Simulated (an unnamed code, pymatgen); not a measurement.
# Indexing a powder pattern

A single-phase powder gives the lines below with X-rays of λ = 0.5 Å. Its formula is AgMgCl3.

Simulated with pymatgen: kinematic powder X-ray diffraction, neutral independent atoms without anomalous dispersion, Lorentz-polarisation factor of an unpolarised beam without monochromator; no thermal factor. Listed are lines of intensity 0.1 or more between 0° and 35°, the first 20.

```
2θ (°)   d (Å)      I
 5.939  4.8259   13.9
 8.403  3.4124   83.7
10.296  2.7862   38.4
11.894  2.4130  100.0
13.304  2.1582    5.9
14.580  1.9702   41.6
16.851  1.7062   70.8
17.881  1.6086    2.9
18.857  1.5261   19.6
19.787  1.4551   14.8
20.676  1.3931   24.8
21.530  1.3385    1.3
22.353  1.2898   22.9
23.918  1.2065   11.7
24.666  1.1705    1.6
25.393  1.1375   11.2
26.101  1.1071    6.2
26.791  1.0791   32.1
27.466  1.0531    1.2
28.125  1.0289    5.2
```

**Task.** Index the lines, give the cell and say what the absences tell of the space group.

Take 1/d² = (2 sin θ/λ)² for each line. The values are whole multiples N of one number, 0.042938 Å⁻², so the metric is cubic with N = h² + k² + l².

| 2θ (°) | 1/d² (Å⁻²) | N | hkl | a = d√N (Å) |
| --- | --- | --- | --- | --- |
| 5.939 | 0.04294 | 1 | 100 | 4.8258 |
| 8.403 | 0.08588 | 2 | 110 | 4.8257 |
| 10.296 | 0.12882 | 3 | 111 | 4.8258 |
| 11.894 | 0.17176 | 4 | 200 | 4.8259 |
| 13.304 | 0.21470 | 5 | 210 | 4.8258 |
| 14.580 | 0.25762 | 6 | 211 | 4.8260 |
| 16.851 | 0.34351 | 8 | 220 | 4.8259 |
| 17.881 | 0.38643 | 9 | 221, 300 | 4.8260 |
| 18.857 | 0.42937 | 10 | 310 | 4.8259 |
| 19.787 | 0.47234 | 11 | 311 | 4.8258 |
| 20.676 | 0.51526 | 12 | 222 | 4.8259 |
| 21.530 | 0.55820 | 13 | 320 | 4.8259 |
| 22.353 | 0.60113 | 14 | 321 | 4.8259 |
| 23.918 | 0.68699 | 16 | 400 | 4.8260 |
| 24.666 | 0.72995 | 17 | 410, 322 | 4.8259 |
| 25.393 | 0.77290 | 18 | 411, 330 | 4.8259 |
| 26.101 | 0.81584 | 19 | 331 | 4.8259 |
| 26.791 | 0.85875 | 20 | 420 | 4.8259 |
| 27.466 | 0.90172 | 21 | 421 | 4.8258 |
| 28.125 | 0.94463 | 22 | 332 | 4.8259 |

Cell: a = 4.8259 Å; volume 112.4 Å³.

In the true structure no condition holds for general hkl: the lattice is primitive. The space group sets no further condition on zones or rows. Absences alone leave P23, Pm-3, P432, P-43m and Pm-3m; intensities must choose among them.

In the model, 1 formula unit of AgMgCl3 fills the cell, 22.5 Å³ a site, density 3.52 g/cm³.

The pattern was computed from this structure, AgMgCl3, Pm-3m (no. 221):

```csv
site,atom,x,y,z,occupancy
1a,Ag/Mg,0,0,0,0.5/0.5
3c,Cl,1/2,1/2,0,1
1b,Mg/Ag,1/2,1/2,1/2,0.5/0.5
```

The structure is made up (other elements in a known structure type) and was relaxed with DFT (PBEsol) in that symmetry; it need not be stable. For this simulation it was changed by hand, without relaxation: 0.5 of the Mg on site 3 is exchanged with Ag of site 1.

Wall times of the underlying runs (MgAgCl3), all on 4 threads of Intel Xeon Platinum 8559C (Emerald Rapids), shared host:

| program | run | level | atoms | k-mesh | cutoff | wall time |
| --- | --- | --- | --- | --- | --- | --- |
| pymatgen | X-ray powder pattern | – | – | – | – | 1.1 s |
| unnamed code | cell relaxation | PBEsol | 5 | 6×6×6 | 420 eV | 3.7 s |

[Logs are printed without paths, hosts, clocks, repeated set-up lines and the standing remarks that a program may print on its own settings, such as how far it seeks lower states.]

[A formula made up here can match a known compound.]
